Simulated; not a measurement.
# InTe2 (built on the sites of a database entry of BiO2): following an unstable mode

Wanted: the energy along a soft mode of InTe2 (built on the sites of a database entry of BiO2) and the structure at the end.

Calculated with an electronic-structure code; DFT PBE+D3(BJ), scalar-relativistic, plane waves, PAW.

The structure was built from a prototype and need not be the compound's stable phase.

### 1. Starting point

Symmetry: Fm-3m, No. 225, cubic system. The conventional cell has a = 7.249 Å, b = 7.249 Å, c = 7.249 Å, α = 90.00°, β = 90.00°, γ = 90.00°. Nearest to In lie 8 Te at 3.14 Å. Nearest to Te lie 4 In at 3.14 Å. Farther neighbours and most contacts between anions are not listed.

Structure file:

```cif
data_structure
_symmetry_space_group_name_H-M 'Fm-3m'
_symmetry_Int_Tables_number 225
_cell_length_a 7.2493
_cell_length_b 7.2493
_cell_length_c 7.2493
_cell_angle_alpha 90.000
_cell_angle_beta 90.000
_cell_angle_gamma 90.000
_cell_volume 380.97
loop_
_atom_site_label
_atom_site_type_symbol
_atom_site_symmetry_multiplicity
_atom_site_Wyckoff_symbol
_atom_site_fract_x
_atom_site_fract_y
_atom_site_fract_z
_atom_site_occupancy
In1 In 4 a 0.00000 0.00000 0.00000 1
Te1 Te 8 c 0.25000 0.25000 0.75000 1
```

### 2. Phonons on a q mesh

The cell comes from relaxations at this level that are not shown. Stability and thermal properties need the whole zone. Linear response on a 4×4×4 q mesh gives force constants as far as a supercell of that size would.

Input file input.yaml:

```yaml
crystal:
  lattice:
    - [0.0, 3.6246535423, 3.6246535423]
    - [3.6246535423, 0.0, 3.6246535423]
    - [3.6246535423, 3.6246535423, 0.0]
  atoms:
    - { symbol: In, position: [0.0, 0.0, 0.0] }
    - { symbol: Te, position: [0.75, 0.75, 0.75] }
    - { symbol: Te, position: [0.25, 0.25, 0.25] }
kpoints:
  mp_grid: { grid: [12, 12, 12] }
hamiltonian:
  xc: pbe
  dispersion: d3bj
scf:
  occupations: { method: methfessel_paxton, width: 0.2 }
output:
  eigenvalues: true
phonons:
  method: dfpt
  qmesh: [4, 4, 4]
  temperatures: { t_max: 1000, t_step: 50 }
  qpath:
    path:
      - [[0.0, 0.0, 0.0], [0.5, 0.0, 0.5], [0.625, 0.25, 0.625]]
      - [[0.375, 0.375, 0.75], [0.0, 0.0, 0.0], [0.5, 0.5, 0.5], [0.5, 0.25, 0.75], [0.5, 0.0, 0.5]]
    npoints: 10
```

Command:

```
dft run input.yaml --threads 8 --pin off --max-ram 14336MiB --backend cpu --events-out ev --progress --plain --runs-dir out
```

Numbers of over 12 decimals in the logs are rounded to 6 here.

What it wrote:

```text
Engine: dft, x86_64-unknown-linux-gnu
Pseudopotentials: kind: paw
Pseudopotential: In, paw, valence charge 13, recommended cutoff 420 eV (normal), In.paw
Pseudopotential: Te, paw, valence charge 16, recommended cutoff 420 eV (normal), Te.paw
Functional definition: PBE
  parameter kappa = 0.804
  parameter beta = 0.066725
  exchange = pbe_x(kappa = kappa, mu = beta*pi^2/3)
  correlation = pbe_c(beta = beta)
Crystal: 3 atoms, lattice volume = 95.242 Å³
Basis set: ecut = 420 eV, 1837 PW (Γ), exchange–correlation on 72×72×72 points (8 copies of the dense FFT grid, shifted against one another)
Bands: 27, of which v1, the nominal top of the filled ones, is band 23 counted from 1 (22 counted from 0)
Symmetry: 48 space group operations
k-points: 72 of 1728
Non-local potential: In, projectors of the file, l = 0: 2, l = 1: 2, l = 2: 2, l = 3: 2
Non-local potential: Te, projectors of the file, l = 0: 2, l = 1: 2, l = 2: 2, l = 3: 2
PAW form: soft (Blöchl's): semilocal exchange-correlation on the pseudo side does not see the compensation charge
PAW one-centre angular grid: In, 590 points (default); XC on 64 Gauss nodes
PAW one-centre angular grid: Te, 590 points (default); XC on 64 Gauss nodes
Initial density: superposition of atomic densities (neutral atoms: chi_scale 0, normalization atom), corrected by the library's trained network
Initial wavefunctions: pseudopotential atomic-orbital guess
Functional: x = pbe(κ = 0.804, μ = 0.219515), c = pbe(β = 0.066725)
SCF iter   1: F=—  HF=-19558.434355 eV  |F-HF|=—  |Δ(HF+E_count)|=         —  Δρ=2.27e-3  dr2=1.13e-2  ethr=1.77e-3  ⟨swp⟩=5.9  Hψ=8157  notcnv=0
preconditioner: auto → LDOS  [metal: Δε(μ)=0.024 eV  Ē_g=11.744 eV  σ=0.200 eV  W_gap=0.10  n_scr=14 (ndim 8)  ℏωp=19.0 eV  f_vac=0.062  D(μ)=3.04/eV (n_scr^D=14)  β→1.0]
SCF iter   2: F=—  HF=-19558.431156 eV  |F-HF|=—  |Δ(HF+E_count)|=   3.20e-3  S|Δr|=    0.00e0  Δρ=9.84e-4  dr2=1.37e-3  ethr=2.51e-5  ⟨swp⟩=2.0  Hψ=3451  notcnv=0
SCF iter   3: F=—  HF=-19558.431129 eV  |F-HF|=—  |Δ(HF+E_count)|=   2.63e-5  S|Δr|=    0.00e0  Δρ=9.56e-4  dr2=5.99e-4  ethr=3.05e-6  ⟨swp⟩=2.0  Hψ=3576  notcnv=0
SCF iter   4: F=—  HF=-19558.430833 eV  |F-HF|=—  |Δ(HF+E_count)|=   2.96e-4  S|Δr|=    0.00e0  Δρ=9.43e-5  dr2=9.45e-6  ethr=1.33e-6  ⟨swp⟩=3.0  Hψ=3802  notcnv=0
SCF iter   5: F=—  HF=-19558.430833 eV  |F-HF|=—  |Δ(HF+E_count)|=   1.59e-7  S|Δr|=    0.00e0  Δρ=2.94e-5  dr2=1.15e-6  ethr=2.10e-8  ⟨swp⟩=2.0  Hψ=3600  notcnv=0
SCF iter   6: F=—  HF=-19558.430834 eV  |F-HF|=—  |Δ(HF+E_count)|=   5.18e-7  S|Δr|=    0.00e0  Δρ=1.01e-5  dr2=1.03e-7  ethr=2.54e-9  ⟨swp⟩=2.1  Hψ=3050  notcnv=0
SCF iter   7: F=—  HF=-19558.430834 eV  |F-HF|=—  |Δ(HF+E_count)|=   4.48e-9  S|Δr|=    0.00e0  Δρ=2.84e-6  dr2=6.60e-9  ethr=2.29e-10  ⟨swp⟩=2.0  Hψ=2857  notcnv=0
SCF iter   8: F=—  HF=-19558.430834 eV  |F-HF|=—  |Δ(HF+E_count)|=   1.90e-9  S|Δr|=    0.00e0  Δρ=5.87e-7  dr2=2.95e-10  ethr=1.47e-11  ⟨swp⟩=2.0  Hψ=2822  notcnv=0
SCF iter   9: F=-19558.430834 eV  HF=-19558.430834 eV  |F-HF|=3.64e-12  |Δ(HF+E_count)|=  9.82e-11  S|Δr|=    0.00e0  Δρ=3.37e-8  dr2=9.62e-13  ethr=1.00e-12  ⟨swp⟩=5.2  Hψ=10462  notcnv=0
SCF 1 converged in 9 iterations: F = -19558.430834 eV  dr2 = 9.62e-13
  greatest PAW one-centre occupation: 0.998 electrons in one spin orbital (limit 2), on the Te atom at site 2 (counted from 0), in its partial waves of l = 2
phonons: the bands overlap, so this run is a metal and interpolates without the dipole-dipole term. If the crystal is really an insulator or semiconductor, its LO-TO splitting is missing
NSCF: frozen V_eff on 72 k-points
NSCF: frozen V_eff on 163 k-points
DFPT response loops at q = (0, 0, 0) (fractional): preconditioner auto → Kerker (q_TF=auto, 2.408 Å⁻¹) (partly filled bands, converged f_vac=0.066); β = 1.00, the filter's whole step (`scf.mixing.beta` (0.50) is not read by the response loops under this deck's `scf.mixing.preconditioner`; to damp them name `kerker` or `kerker_dos`, under which they read `scf.mixing.beta`, and type it under 1.00, their step now; both keys bind the ground state too); Broyden in place of MSR1
NSCF: frozen V_eff on 1872 k-points
DFPT response loops at q = (0, 0, 0.25) (fractional): mixed as the last ones told, above
NSCF: frozen V_eff on 952 k-points
DFPT response loops at q = (0, 0, -0.5) (fractional): mixed as the last ones told, above
NSCF: frozen V_eff on 1020 k-points
DFPT response loops at q = (0, 0.25, 0.25) (fractional): mixed as the last ones told, above
NSCF: frozen V_eff on 3456 k-points
DFPT response loops at q = (0, 0.25, -0.5) (fractional): mixed as the last ones told, above
NSCF: frozen V_eff on 1872 k-points
DFPT response loops at q = (0, 0.25, -0.25) (fractional): mixed as the last ones told, above
NSCF: frozen V_eff on 560 k-points
DFPT response loops at q = (0, -0.5, -0.5) (fractional): mixed as the last ones told, above
NSCF: frozen V_eff on 1020 k-points
DFPT response loops at q = (0.25, -0.5, -0.25) (fractional): mixed as the last ones told, above
SCF converged after 9 iterations
Stability not checked: this state was not tested for a lower state beside it, because cold or Methfessel-Paxton smearing, or corrected tetrahedra, fill the levels in a way that the test cannot read (fill_not_monotonic; see scf.lower_state_search)
Free energy (F): -19558.430834 eV
Harris-Foulkes:  -19558.430834 eV  (|F-HF|=3.64e-12)
Internal energy: -19558.429184 eV  (E = F + TS)
E sigma→0 (E₀):  -19558.430421 eV
Entropy (-TS):   -0.001650 eV (-0.550 meV/atom)
Fermi energy:    8.902955 eV
--- Per-component energies (eV) ---
  E_band       = -560.545474
  E_kinetic    = 602.823089
  E_local      = -3752.254984  (includes V_loc(G=0)·N_el)
  E_nonlocal   = -253.436381
  E_hartree    = 2105.277052
  E_xc         = -463.464231
  E_vxc        = -306.868355  (∫ρ·V_xc dr)
  E_paw        = -13478.439271  (= ΣΔE_a)
  E_vpaw       = -1061.362545  (= ΣTr[D̂ρ^β])
  E_aug_tail   = -0.000357  (compensation charges beyond the density's cutoff)
  E_ewald      = -4317.769032
  E_disp       = -1.165070  (pairwise vdW)
  E_smearing   = -0.001650  (= −TS)
  E_closure    = 0.000000  (closes the sum)
  Σ components = -19558.430834   (vs F -19558.430834, Δ=0.00e0)
--- Band table (eV; the first three rows and the last of 72) ---
  k-point 0: bands = [... 19 lower, 6.1193, 6.7689, 7.8458, 7.8458, 7.8458, 10.8389, 10.8389, 10.8389]
  k-point 1: bands = [... 19 lower, 6.1009, 6.4431, 7.7893, 7.7893, 8.4478, 10.8991, 10.9108, 10.9108]
  k-point 2: bands = [... 19 lower, 6.0577, 6.3695, 7.6280, 7.6280, 9.2466, 11.1505, 11.1505, 11.2609]
  k-point 71: bands = [... 19 lower, 6.4200, 6.4200, 9.0157, 9.7319, 9.7320, 11.9101, 13.7801, 13.7801]
--- Phonons (Γ-DFPT): 2 representative perturbations + reference (Σ response iterations 6) ---
  ASR residual: 2.623e-5 → 0.000e0 eV/Å²; symmetrization residual: 4.963e-5 eV/Å²
  pairwise dispersion correction: d3bj (s6 = 1.0, s8 = 0.7875, a1 = 0.4289, a2_bohr = 4.4407), with the weights of each atom's references fixed at the reference crystal's, and the forces and stress that the weights' published response gives there kept as a pressure on the atom's counted neighbours (hamiltonian.dispersion)
  ASR residual per site (eV/Å²): 2.62e-5 2.17e-5 2.17e-5
  Γ frequencies (cm⁻¹): 0.00 0.00 0.00 38.93 38.93 38.93 88.92 88.92 88.92
--- Phonons (arbitrary-q DFPT): 8 irreducible q on the 4×4×4 mesh ---
  q = [0.0000, 0.0000, 0.0000] (star 1, of the zone-centre solve; hermiticity 4.31e-5, symmetrization 8.89e-12): -0.00 -0.00 -0.00 38.93 38.93 38.93 88.92 88.92 88.92
  q = [0.0000, 0.0000, 0.2500] (star 8, 2 solved perturbations on 936 of 1728 k-point pairs; hermiticity 2.22e-5, symmetrization 1.31e-11): -38.20 -38.20 -28.92 31.03 49.92 49.92 84.12 87.66 87.66
  q = [0.0000, 0.0000, -0.5000] (star 4, 2 solved perturbations on 476 of 1728 k-point pairs; hermiticity 1.77e-5, symmetrization 5.73e-7): -64.45 -41.62 -41.62 -36.38 41.99 41.99 88.05 88.05 89.48
  q = [0.0000, 0.2500, 0.2500] (star 6, 4 solved perturbations in 1608 linear systems a pass and spin channel, the states on 510 of 1728 k-point pairs; hermiticity 2.50e-5, symmetrization 6.90e-13): -68.61 -26.62 -26.62 14.57 47.78 47.78 77.91 97.75 97.75
  q = [0.0000, 0.2500, -0.5000] (star 24, 4 solved perturbations in 5328 linear systems a pass and spin channel, the states on 1728 of 1728 k-point pairs; hermiticity 2.17e-5, symmetrization 4.87e-9): -82.98 -56.32 -48.67 -18.34 -14.84 44.32 85.12 95.90 98.29
  q = [0.0000, 0.2500, -0.2500] (star 12, 4 solved perturbations in 2892 linear systems a pass and spin channel, the states on 936 of 1728 k-point pairs; hermiticity 3.48e-5, symmetrization 1.34e-12): -53.50 -48.12 -44.55 -37.92 20.68 40.21 86.17 89.74 94.32
  q = [0.0000, -0.5000, -0.5000] (star 3, 4 solved perturbations in 886 linear systems a pass and spin channel, the states on 280 of 1728 k-point pairs; hermiticity 3.26e-5, symmetrization 6.63e-8): -89.16 -62.03 -62.03 -31.27 -31.27 60.45 75.27 103.12 103.12
  q = [0.2500, -0.5000, -0.2500] (star 6, 4 solved perturbations in 1544 linear systems a pass and spin channel, the states on 510 of 1728 k-point pairs; hermiticity 1.17e-5, symmetrization 7.69e-7): -81.69 -70.03 -51.81 -51.81 -32.65 57.85 85.84 85.84 103.24
  sum rule: each row above includes the acoustic sum rule's correction from the zone centre's row sums; it moved no ω² by more than (0.25 cm⁻¹)²
  mesh force constants: q→R imaginary residual 8.84e-18; ASR residual 2.623e-5 → 0.000e0 eV/Å²; symmetrization residual 1.776e-15 eV/Å²
  interpolated dispersion: 62 rows × 9 modes
  density of states and harmonic sums: on the 16×16×16 q-mesh, interpolated from the force constants of a 4×4×4 supercell (no non-analytic term)
  largest difference from the sums on the solved wave vectors: F 2.76e-2 eV, S 3.41e-5 and C_V 6.48e-6 eV/K
  zero-point energy: 0.021324 eV/cell   skipped modes (ω ≤ 0): 592, of them read as no rigid motion or as one in doubt: 589 (4.205e0 modes/cell left out, lowest -89.68 cm⁻¹)   left out of the sums: 4.67e-1 of the cell's modes: C_V's classical limit lies that fraction below 3 k_B per atom; for a crystal, a wire or a layer, F and S can be off by more, and a phonons.interpolated_qmesh denser along its periods is the remedy for the sampling
```

Wall time 6.9 min (8 threads of Intel Xeon Platinum 8488C (Sapphire Rapids), shared host); peak memory 8.1 GiB; 51 min of CPU time.

This step gave:

```yaml
volume_per_atom: 31.75 Å³
gap_on_the_k_mesh: 0 eV
sum_rule_residual_before_enforcement: 2.62e-5 eV/Å²
lowest_frequency_on_the_path: -89.70 cm⁻¹
point_group: m-3m
highest_frequency_on_the_path_or_at_a_solved_wavevector: 103.2 cm⁻¹
highest_optical_mode_at_the_zone_centre_no_lo_to_term: 88.92 cm⁻¹
lowest_optical_zone_centre_mode: 38.93 cm⁻¹
lowest_mode_on_the_q_mesh_acoustic_modes_at_gamma_apart: -89.16 cm⁻¹
```

Frequencies (cm⁻¹) solved at each irreducible wavevector; negative means imaginary. Frequencies by wavevector, by row:

```tsv
q in reciprocal lattice units	star	mode 1	mode 2	mode 3	mode 4	mode 5	mode 6	mode 7	mode 8	mode 9
0 0 0	1	0	0	0	38.9	38.9	38.9	88.9	88.9	88.9
0 0 0.25	8	-38.2	-38.2	-28.9	31	49.9	49.9	84.1	87.7	87.7
0 0 -0.5	4	-64.5	-41.6	-41.6	-36.4	42	42	88	88	89.5
0 0.25 0.25	6	-68.6	-26.6	-26.6	14.6	47.8	47.8	77.9	97.8	97.8
0 0.25 -0.5	24	-83	-56.3	-48.7	-18.3	-14.8	44.3	85.1	95.9	98.3
0 0.25 -0.25	12	-53.5	-48.1	-44.5	-37.9	20.7	40.2	86.2	89.7	94.3
0 -0.5 -0.5	3	-89.2	-62	-62	-31.3	-31.3	60.5	75.3	103.1	103.1
0.25 -0.5 -0.25	6	-81.7	-70	-51.8	-51.8	-32.6	57.9	85.8	85.8	103.2
```

Interpolated from a 4×4×4 q mesh. Phonon branches along the path, in cm⁻¹:

```tsv
point	branch 1	branch 2	branch 3	branch 4	branch 5	branch 6	branch 7	branch 8	branch 9
Γ	0	0	0	39	39	39	89	89	89
halfway	-69	-27	-27	15	48	48	78	98	98
X	-89	-62	-62	-31	-31	60	75	103	103
halfway	-89	-63	-62	-34	-31	61	78	101	102
U	-85	-63	-57	-38	-34	55	82	98	99
jump to K	-85	-63	-57	-38	-34	55	82	98	99
halfway	-49	-34	-33	-5	42	43	86	88	92
Γ	0	0	0	39	39	39	89	89	89
halfway	-38	-38	-29	31	50	50	84	88	88
L	-64	-42	-42	-36	42	42	88	88	90
halfway	-76	-57	-41	-32	-12	33	87	91	98
W	-82	-70	-52	-52	-33	58	86	86	103
halfway	-88	-65	-63	-35	-33	61	80	97	103
X	-89	-62	-62	-31	-31	60	75	103	103
```

The phonon branches as a text plot (rows in cm⁻¹):

```
     99 |      **************                        ************
     91 |******             *****************************  ***
     83 |  **           *************    ******        *******
     75 |    ***********                                      ***
     67 |
     59 |           ******                               ********
     51 |  *****  **      **               ****         *
     43 | *      *          **********  ***    ****    *
     35 |**     *              *    ******* *      *  *
     27 |  *                      **      ** *      **
     19 |        *               *       *           *
     11 |      *                  ****  *  *  *
      3 |*                   **       **
     -5 | **                    *   **  *
    -13 | * *                    *** *                *
    -21 |  ****   **             *       *     *    ** *
    -29 |   *  *    ******     **   *     ***   * **  * ****  ***
    -37 |       *      ******   * **        *    * *****    ***
    -45 |        *         *******           *******   **  *
    -54 |    **   **      * ***               *     ***  ***
    -62 |           ********                   ****    **   *****
    -70 |      *            *                      ***   ****
    -78 |       *          *                          ****
    -86 |        **********                               *******
         Γ           X  U|K            Γ         L        W     X
```

Symmetry leaves 8 wavevectors to solve. The lowest mode among them, the acoustic zeros apart, lies at q = (0, -0.5, -0.5) and is imaginary, 89.2i cm⁻¹, so the energy falls along it.

### 3. The mode frozen in, largest atomic shift 0 Å

The mode followed lies at q = (0, 0.25, -0.5) with frequency 83.0i cm⁻¹, one of the unstable modes though not the softest. At small amplitude the distorted cell has space group no. 12 by a symmetry search on the positions. The undistorted cell that holds it gives the zero of energy on the same k mesh.

System of this step: InTe2 (built on the sites of a database entry of BiO2). Symmetry: Fm-3m, No. 225, cubic system. Conventional cell: a = 7.249 Å, b = 7.249 Å, c = 7.249 Å, α = 90.00°, β = 90.00°, γ = 90.00°. Nearest to In lie 8 Te at 3.14 Å. Nearest to Te lie 4 In at 3.14 Å. Farther neighbours and most contacts between anions are not listed.

Input file input.yaml:

```yaml
crystal:
  lattice:
    - [0.0, -3.6246535423, -3.6246535423]
    - [7.2493070846, 3.6246535423, -3.6246535423]
    - [3.6246535423, -7.2493070846, 3.6246535423]
  atoms:
    - { symbol: In, position: [0.75, 0.75, 0.5] }
    - { symbol: In, position: [0.5, 0.5, 0.0] }
    - { symbol: In, position: [0.25, 0.25, 0.5] }
    - { symbol: In, position: [0.0, 0.0, 0.0] }
    - { symbol: Te, position: [0.0625, 0.3125, 0.875] }
    - { symbol: Te, position: [0.8125, 0.0625, 0.375] }
    - { symbol: Te, position: [0.5625, 0.8125, 0.875] }
    - { symbol: Te, position: [0.3125, 0.5625, 0.375] }
    - { symbol: Te, position: [0.1875, 0.9375, 0.625] }
    - { symbol: Te, position: [0.9375, 0.6875, 0.125] }
    - { symbol: Te, position: [0.6875, 0.4375, 0.625] }
    - { symbol: Te, position: [0.4375, 0.1875, 0.125] }
kpoints:
  mp_grid: { grid: [8, 4, 8] }
hamiltonian:
  xc: pbe
  dispersion: d3bj
scf:
  occupations: { method: methfessel_paxton, width: 0.2 }
output:
  forces: true
  stress: true
  eigenvalues: true
```

What it wrote:

```text
[...]
Crystal: 12 atoms, lattice volume = 380.969 Å³
Basis set: ecut = 420 eV, 7411 PW (Γ), exchange–correlation on 72×120×120 points (8 copies of the dense FFT grid, shifted against one another)
Bands: 108, of which v1, the nominal top of the filled ones, is band 90 counted from 1 (89 counted from 0)
Symmetry: 16 space group operations
[...]
k-points: 78 of 256
[...]
k-point 0: bands = [... 86 lower, 7.8460, 7.8462, 7.8470, 8.3963, 8.3963, 8.9038, 8.9038, 9.1941, ... 14 higher]
  k-point 1: bands = [... 86 lower, 7.8149, 7.9480, 8.1957, 8.2362, 8.3596, 8.8083, 8.8094, 9.3837, ... 14 higher]
  k-point 2: bands = [... 86 lower, 7.7207, 7.7213, 7.7891, 8.2296, 8.8753, 8.9432, 9.1497, 9.7487, ... 14 higher]
  k-point 77: bands = [... 86 lower, 8.2297, 8.2297, 8.9422, 8.9422, 9.1499, 9.1499, 9.7494, 9.7494, ... 14 higher]
[key lines of the parts left out:]
SCF converged after 8 iterations
Free energy (F): -78233.731816 eV
Fermi energy:    8.911473 eV
P = ⅓ Tr σ = -0.0057 GPa (-0.057 kbar)
```

Wall time 21 s (8 threads); peak memory 3.2 GiB; 2.7 min of CPU time.

Numbers from this step:

* pressure: -0.005684 GPa
* energy from the undistorted cell: 0 meV/atom

The run ends at a pressure of -0.01 GPa, with forces up to 0.0038 eV/Å.

### 4. The mode frozen in, largest atomic shift 0.6 Å

The atoms are moved along the unstable eigenvector, the largest shift by 0.6 Å, with the cell fixed.

Input file input.yaml:

```yaml
crystal:
  lattice:
    - [0.0, -3.6246535423, -3.6246535423]
    - [7.2493070846, 3.6246535423, -3.6246535423]
    - [3.6246535423, -7.2493070846, 3.6246535423]
  atoms:
    - { symbol: In, position: [0.7468140883, 0.7337831105, 0.5063718234] }
    - { symbol: In, position: [0.5031859117, 0.5162168895, -0.0063718234] }
    - { symbol: In, position: [0.2531859117, 0.2662168895, 0.4936281766] }
    - { symbol: In, position: [-0.0031859117, -0.0162168895, 0.0063718234] }
    - { symbol: Te, position: [0.0555289151, 0.2650740956, 0.8889421699] }
    - { symbol: Te, position: [0.8331879795, 0.000421449, 0.3336240411] }
    - { symbol: Te, position: [0.5694710849, 0.8599259044, 0.8610578301] }
    - { symbol: Te, position: [0.2918120205, 0.624578551, 0.4163759589] }
    - { symbol: Te, position: [0.1944710849, 0.9849259044, 0.6110578301] }
    - { symbol: Te, position: [0.9581879795, 0.625421449, 0.0836240411] }
    - { symbol: Te, position: [0.6805289151, 0.3900740956, 0.6389421699] }
    - { symbol: Te, position: [0.4168120205, 0.249578551, 0.1663759589] }
kpoints:
  mp_grid: { grid: [8, 4, 8] }
hamiltonian:
  xc: pbe
  dispersion: d3bj
scf:
  occupations: { method: methfessel_paxton, width: 0.2 }
output:
  forces: true
  stress: true
  eigenvalues: true
```

What it wrote:

```text
[...]
Crystal: 12 atoms, lattice volume = 380.969 Å³
Basis set: ecut = 420 eV, 7411 PW (Γ), exchange–correlation on 72×120×120 points (8 copies of the dense FFT grid, shifted against one another)
Bands: 108, of which v1, the nominal top of the filled ones, is band 90 counted from 1 (89 counted from 0)
Symmetry: 4 space group operations
[...]
k-points: 78 of 256
[...]
k-point 0: bands = [... 86 lower, 7.7352, 8.2699, 8.3585, 8.5051, 8.6380, 8.7263, 8.8305, 9.1956, ... 14 higher]
  k-point 1: bands = [... 86 lower, 7.7048, 8.1528, 8.3001, 8.3193, 8.5954, 8.8342, 8.8392, 9.2915, ... 14 higher]
  k-point 2: bands = [... 86 lower, 7.6468, 7.9778, 8.0182, 8.2050, 8.5544, 8.9175, 9.0518, 9.3452, ... 14 higher]
  k-point 77: bands = [... 86 lower, 8.1355, 8.3512, 8.6424, 8.8260, 8.8846, 9.8091, 9.8976, 10.3282, ... 14 higher]
[key lines of the parts left out:]
SCF converged after 8 iterations
Free energy (F): -78234.827535 eV
Fermi energy:    8.661047 eV
P = ⅓ Tr σ = 1.4952 GPa (14.952 kbar)
```

Elapsed: 17 s, on 8 threads; peak memory 3.2 GiB.

Numbers from this step:

```yaml
pressure: 1.495 GPa
energy_from_the_undistorted_cell: -91.25 meV/atom
```

The energy, extrapolated to zero smearing, is -91.25 meV/atom against the undistorted cell.

The run ends at a pressure of 1.50 GPa, with forces up to 0.52 eV/Å.

[end of part 1 of 2]

[Logs are printed without paths, hosts, clocks, repeated set-up lines and the standing remarks that a program may print on its own settings, such as how far it seeks lower states.]

[Hosts, paths, dates, database ids (printed as entryN), source tags and the programs' standing remarks are cut or masked in the printed files.]
